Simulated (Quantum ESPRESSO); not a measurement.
# two Cr on Al sites of AlN, 4.37 Å apart: which magnetic order is lowest, part 2 of 2

Wanted: the moments of two Cr on Al sites of AlN, 4.37 Å apart and the energy of each order that was tried.

Quantum ESPRESSO 7.5; PBE; plane waves with GBRV 1.5 PBE potentials, no spin-orbit coupling.

So far, absolute magnetization (μB): step 2 (run 1, typed as ferro ++) 6.43.

## Step 3: Run 2 (antiferro +−)

pw.in reads:

```
&CONTROL
  calculation = 'scf'
  prefix = 'pwscf'
  outdir = './tmp'
  pseudo_dir = './pseudo'
  disk_io = 'nowf'
/
&SYSTEM
  ibrav = 0
  celldm(1) = 8
  nat = 16
  ntyp = 4
  ecutwfc = 40
  ecutrho = 280
  nbnd = 60
  occupations = 'smearing'
  smearing = 'fd'
  degauss = 0.00367493
  nspin = 2
  starting_magnetization(1) = 0.2857
  starting_magnetization(2) = 0
  starting_magnetization(3) = 0
  starting_magnetization(4) = -0.2857
/
&ELECTRONS
  conv_thr = 3.2d-08
  electron_maxstep = 150
  mixing_beta = 0.3
/
ATOMIC_SPECIES
Cr1    51.9961 cr_pbe_v1.5.uspp.F.UPF
Al     26.9815 al_pbe_v1.uspp.F.UPF
N      14.0070 n_pbe_v1.2.uspp.F.UPF
Cr2    51.9961 cr_pbe_v1.5.uspp.F.UPF
CELL_PARAMETERS alat
   1.4702069249588    0.0000000000000    0.0000000000000
  -0.7351034624794    1.2732365191053    0.0000000000000
   0.0000000000000    0.0000000000000    1.1768269441107
ATOMIC_POSITIONS crystal
Cr1     0.1666666700    0.3333333300    0.0000000000
Al      0.3333333300    0.1666666700    0.5000000000
N       0.1666666700    0.3333333300    0.3820000000
N       0.3333333300    0.1666666700    0.8820000000
Al      0.1666666700    0.8333333300    0.0000000000
Al      0.3333333300    0.6666666700    0.5000000000
N       0.1666666700    0.8333333300    0.3820000000
N       0.3333333300    0.6666666700    0.8820000000
Al      0.6666666700    0.3333333300    0.0000000000
Al      0.8333333300    0.1666666700    0.5000000000
N       0.6666666700    0.3333333300    0.3820000000
N       0.8333333300    0.1666666700    0.8820000000
Al      0.6666666700    0.8333333300    0.0000000000
Cr2     0.8333333300    0.6666666700    0.5000000000
N       0.6666666700    0.8333333300    0.3820000000
N       0.8333333300    0.6666666700    0.8820000000
K_POINTS automatic
5 5 5 0 0 0
```

Started as:

```console
$ OMP_NUM_THREADS=1 mpirun -n 4 pw.x -nk 4 -in pw.in > pw.out
```

What it wrote:

```text
[banner, memory and clock lines left out]
Program PWSCF v.7.5 starts

     Message from routine setup:
     using ibrav=0 with symmetry is DISCOURAGED, use correct ibrav instead

     bravais-lattice index     =            0
     lattice parameter (alat)  =       8.0000  a.u.
     unit-cell volume          =    1127.8987 (a.u.)^3
     number of atoms/cell      =           16
     number of atomic types    =            4
     number of electrons       =        86.00
     number of Kohn-Sham states=           60
     kinetic-energy cutoff     =      40.0000  Ry
     charge density cutoff     =     280.0000  Ry
     scf convergence threshold =      3.2E-08
     mixing beta               =       0.3000
     number of iterations used =            8  plain     mixing
     Exchange-correlation=  SLA  PW   PBX  PBC
                           (   1   4   3   4   0   0   0)

     celldm(1)=   8.000000  celldm(2)=   0.000000  celldm(3)=   0.000000
     celldm(4)=   0.000000  celldm(5)=   0.000000  celldm(6)=   0.000000

     crystal axes: (cart. coord. in units of alat)
               a(1) = (   1.470207   0.000000   0.000000 )
               a(2) = (  -0.735103   1.273237   0.000000 )
               a(3) = (   0.000000   0.000000   1.176827 )

     reciprocal axes: (cart. coord. in units 2 pi/alat)
               b(1) = (  0.680176  0.392700 -0.000000 )
               b(2) = (  0.000000  0.785400  0.000000 )
               b(3) = (  0.000000 -0.000000  0.849743 )

     PseudoPot. # 1 for Cr read from file:
     cr_pbe_v1.5.uspp.F.UPF
     Pseudo is Ultrasoft + core correction, Zval = 14.0

     PseudoPot. # 2 for Al read from file:
     al_pbe_v1.uspp.F.UPF
     Pseudo is Ultrasoft + core correction, Zval =  3.0

     PseudoPot. # 3 for N  read from file:
     n_pbe_v1.2.uspp.F.UPF
     Pseudo is Ultrasoft + core correction, Zval =  5.0

     PseudoPot. # 4 for Cr read from file:
     cr_pbe_v1.5.uspp.F.UPF
     Pseudo is Ultrasoft + core correction, Zval = 14.0

     atomic species   valence    mass     pseudopotential
     Cr1              14.00    51.99610     Cr( 1.00)
     Al                3.00    26.98150     Al( 1.00)
     N                 5.00    14.00700     N ( 1.00)
     Cr2              14.00    51.99610     Cr( 1.00)

     Starting magnetic structure
     atomic species   magnetization
     Cr1             0.286
     Al              0.000
     N               0.000
     Cr2            -0.286

      6 Sym. Ops. (no inversion) found ( 4 have fractional translation)

   Cartesian axes

     site n.     atom                  positions (alat units)
         1        Cr1    tau(   1) = (   0.0000000   0.4244122   0.0000000  )
         2        Al     tau(   2) = (   0.3675517   0.2122061   0.5884135  )
         3        N      tau(   3) = (   0.0000000   0.4244122   0.4495479  )
         4        N      tau(   4) = (   0.3675517   0.2122061   1.0379614  )
         5        Al     tau(   5) = (  -0.3675517   1.0610304   0.0000000  )
         6        Al     tau(   6) = (  -0.0000000   0.8488244   0.5884135  )
         7        N      tau(   7) = (  -0.3675517   1.0610304   0.4495479  )
         8        N      tau(   8) = (  -0.0000000   0.8488244   1.0379614  )
         9        Al     tau(   9) = (   0.7351035   0.4244122   0.0000000  )
        10        Al     tau(  10) = (   1.1026552   0.2122061   0.5884135  )
        11        N      tau(  11) = (   0.7351035   0.4244122   0.4495479  )
        12        N      tau(  12) = (   1.1026552   0.2122061   1.0379614  )
        13        Al     tau(  13) = (   0.3675517   1.0610304   0.0000000  )
        14        Cr2    tau(  14) = (   0.7351035   0.8488244   0.5884135  )
        15        N      tau(  15) = (   0.3675517   1.0610304   0.4495479  )
        16        N      tau(  16) = (   0.7351035   0.8488244   1.0379614  )

     number of k points=    19  Fermi-Dirac smearing, width (Ry)=  0.0037
                       cart. coord. in units 2pi/alat
        k(    1) = (   0.0000000   0.0000000   0.0000000), wk =   0.0080000
        k(    2) = (   0.0000000   0.0000000   0.1699485), wk =   0.0160000
        k(    3) = (   0.0000000   0.0000000   0.3398970), wk =   0.0160000
        k(    4) = (   0.0000000   0.1570800   0.0000000), wk =   0.0480000
        k(    5) = (   0.0000000   0.1570800   0.1699485), wk =   0.0480000
        [... 14 further k-points ...]

     Dense  grid:    89175 G-vectors     FFT dimensions: (  64,  64,  54)

     Smooth grid:    38515 G-vectors     FFT dimensions: (  48,  48,  40)

     Check: negative core charge=   -0.000002
     Generating pointlists ...
     new r_m :   0.1842 (alat units)  1.4736 (a.u.) for type    1
     new r_m :   0.1842 (alat units)  1.4736 (a.u.) for type    2
     new r_m :   0.1842 (alat units)  1.4736 (a.u.) for type    3
     new r_m :   0.1842 (alat units)  1.4736 (a.u.) for type    4

     Initial potential from superposition of free atoms

     starting charge      83.9851, renormalised to      86.0000

     negative rho (up, down):  8.492E-04 8.492E-04
     Starting wfcs are   76 randomized atomic wfcs

     Self-consistent Calculation

     iteration #  1     ecut=    40.00 Ry     beta= 0.30
     Davidson diagonalization with overlap
     ethr =  1.00E-02,  avg # of iterations =  3.3

     negative rho (up, down):  1.409E-03 1.409E-03

     total energy              =    -552.88184548 Ry
     estimated scf accuracy    <       3.82736835 Ry

     total magnetization       =    -0.00 Bohr mag/cell
     absolute magnetization    =     6.12 Bohr mag/cell

     iteration #  2     ecut=    40.00 Ry     beta= 0.30
     Davidson diagonalization with overlap
     ethr =  4.45E-03,  avg # of iterations =  2.0

     negative rho (up, down):  1.985E-03 1.985E-03

     total energy              =    -553.32228574 Ry
     estimated scf accuracy    <       0.53030756 Ry

     total magnetization       =     0.00 Bohr mag/cell
     absolute magnetization    =     6.45 Bohr mag/cell

     [... further iterations left out ...]

     iteration # 12     ecut=    40.00 Ry     beta= 0.30
     Davidson diagonalization with overlap
     ethr =  3.86E-10,  avg # of iterations =  2.7

     negative rho (up, down):  3.560E-03 3.561E-03

     total energy              =    -553.45769489 Ry
     estimated scf accuracy    <       0.00000010 Ry

     total magnetization       =     0.00 Bohr mag/cell
     absolute magnetization    =     6.15 Bohr mag/cell

     iteration # 13     ecut=    40.00 Ry     beta= 0.30
     Davidson diagonalization with overlap
     ethr =  1.16E-10,  avg # of iterations =  2.0

     negative rho (up, down):  3.560E-03 3.560E-03

     Magnetic moment per site  (integrated on atomic sphere of radius R)
     atom   1 (R=0.184)  charge= 10.7417  magn=  2.0910
     atom   2 (R=0.184)  charge=  0.4631  magn= -0.0022
     atom   3 (R=0.184)  charge=  4.1688  magn= -0.0098
     atom   4 (R=0.184)  charge=  4.1679  magn= -0.0124
     atom   5 (R=0.184)  charge=  0.4631  magn=  0.0022
     atom   6 (R=0.184)  charge=  0.4631  magn= -0.0022
     atom   7 (R=0.184)  charge=  4.1679  magn=  0.0124
     atom   8 (R=0.184)  charge=  4.1679  magn= -0.0124
     atom   9 (R=0.184)  charge=  0.4631  magn=  0.0022
     atom  10 (R=0.184)  charge=  0.4631  magn= -0.0022
     atom  11 (R=0.184)  charge=  4.1679  magn=  0.0124
     atom  12 (R=0.184)  charge=  4.1679  magn= -0.0124
     atom  13 (R=0.184)  charge=  0.4631  magn=  0.0022
     atom  14 (R=0.184)  charge= 10.7416  magn= -2.0909
     atom  15 (R=0.184)  charge=  4.1679  magn=  0.0124
     atom  16 (R=0.184)  charge=  4.1688  magn=  0.0098

     End of self-consistent calculation

     [... lines left out ...]
     the Fermi energy is    11.2399 ev

!    total energy              =    -553.45769510 Ry
     estimated scf accuracy    <       0.00000003 Ry
     smearing contrib. (-TS)   =      -0.00297266 Ry
     internal energy E=F+TS    =    -553.45472243 Ry

     The total energy is F=E-TS. E is the sum of the following terms:
     one-electron contribution =    -269.75311120 Ry
     hartree contribution      =     182.15967802 Ry
     xc contribution           =    -115.46508011 Ry
     ewald contribution        =    -350.39620914 Ry

     total magnetization       =     0.00 Bohr mag/cell
     absolute magnetization    =     6.15 Bohr mag/cell

     convergence has been achieved in  13 iterations
```

The job ended after 91 s (4 MPI ranks of Intel Xeon at 2.70GHz, shared host; peak memory 0.99 GiB).

Spin moment in the atom's sphere by atom:

```tsv
atom	spin moment in the atom's sphere (μB)
Cr1	2.09
Al2	0.00
N3	-0.01
N4	-0.01
Al5	0.00
Al6	0.00
N7	0.01
N8	-0.01
Al9	0.00
Al10	0.00
N11	0.01
N12	-0.01
Al13	0.00
Cr14	-2.09
N15	0.01
N16	0.01
```

Read from the output:

```yaml
smearing_term_ts: 0.04045 eV
magnetization: 0 μB
absolute_magnetization: 6.147 μB
final_state: antiferromagnetic
```

Spin density in the ac plane at fractional y = 0.333, with atoms of Cr and N and Al within 0.2 Å of it.

Ten even steps from '0' (-0.1 e/Å³) to '9' (2.8 e/Å³), each cell a mean:
```
02773000000000000
01111000000000000
00000000000000000
00000000000000000
00000000000000000
00000000000000000
00000000000000000
00000000000000000
00000000000000000
00000000000000000
00000000000000000
01332000000000000
03993000000000000
```
Columns run along a (6.2 Å), rows up along c (5.0 Å). Atoms in or near the plane, at fractional coordinates: Cr at (0.17, 0.00), N at (0.17, 0.38), Al at (0.67, 0.00), N at (0.67, 0.38).

Valence density in the ac plane at fractional y = 0.333, with atoms of Cr and N and Al within 0.2 Å of it. It is the smooth field of the valence electrons, not physical close to the nuclei.

Values in units of 1e0 e/Å³, 7 rows by 16 columns, each cell a mean:
```
0.5 2.4 7.8 7.2 1.7 0.5 0.5 0.5 0.4 0.2 0.1 0.1 0.2 0.4 0.5 0.5
0.2 0.2 0.2 0.2 0.2 0.2 0.3 0.3 0.2 0.1 0.1 0.1 0.2 0.2 0.3 0.3
0.2 0.2 0.2 0.2 0.2 0.2 0.1 0.1 0.2 0.2 0.2 0.2 0.2 0.2 0.1 0.1
0.4 1.1 2.0 1.9 0.9 0.4 0.2 0.2 0.4 1.1 2.1 2.0 1.0 0.4 0.2 0.2
0.5 1.6 3.0 2.9 1.3 0.4 0.2 0.2 0.5 1.6 3.0 2.9 1.3 0.4 0.2 0.2
0.2 0.6 1.2 1.1 0.5 0.2 0.1 0.1 0.2 0.4 0.8 0.7 0.4 0.2 0.1 0.1
0.4 3.7 9.7 9.6 2.6 0.4 0.2 0.2 0.2 0.1 0.3 0.3 0.1 0.2 0.2 0.2
```
Columns run along a (6.2 Å), rows up along c (5.0 Å). Atoms in or near the plane, at fractional coordinates: Cr at (0.17, 0.00), N at (0.17, 0.38), Al at (0.67, 0.00), N at (0.67, 0.38).

## Step 4: Ranking

An order is kept where moments of 0.15 μB or more survive with the typed signs; meshes match where a doubled cell samples the same k points as the first cell.

Orders:

```tsv
start	final state	typed order kept	energy over the lowest (meV a seeded atom)	largest site moment (μB)	net moment (μB a cell of the first run)	mesh matched	CPU time (s)
ferro ++	ferromagnetic	yes	0	2.11	6	yes	267.9
antiferro +-	antiferromagnetic	yes	19.36	2.091	0	yes	362
```

## Step 5: Summary of results

| Quantity | Value |
| --- | --- |
| lowest state found | ferromagnetic (from ferro ++) |
| largest site moment | 2.11 μB |
| next state with moments | antiferromagnetic, 19.4 meV a seeded atom higher |

What this shows: Only these 2 starts were compared; other wavevectors, canted and longer-period orders were not. No Hubbard term acts here. In such compounds local and semilocal functionals without one often delocalise the d electrons, and can shrink or lose moments and miss the size, sign and order of the couplings. The cell was built by rule and the atoms were not relaxed, which can move these energies.

[Logs and program files are shortened in this print: banners, set-up blocks, solver, clock and traceback lines can be left out without a mark of their own.]

[Logs are printed without paths, hosts, clocks, repeated set-up lines and the standing remarks that a program may print on its own settings, such as how far it seeks lower states.]

[Hosts, paths, dates, database ids (printed as entryN), source tags and the programs' standing remarks are cut or masked in the printed files.]

[Where a cell is said to come from a database of computed structures, the database is the Materials Project.]
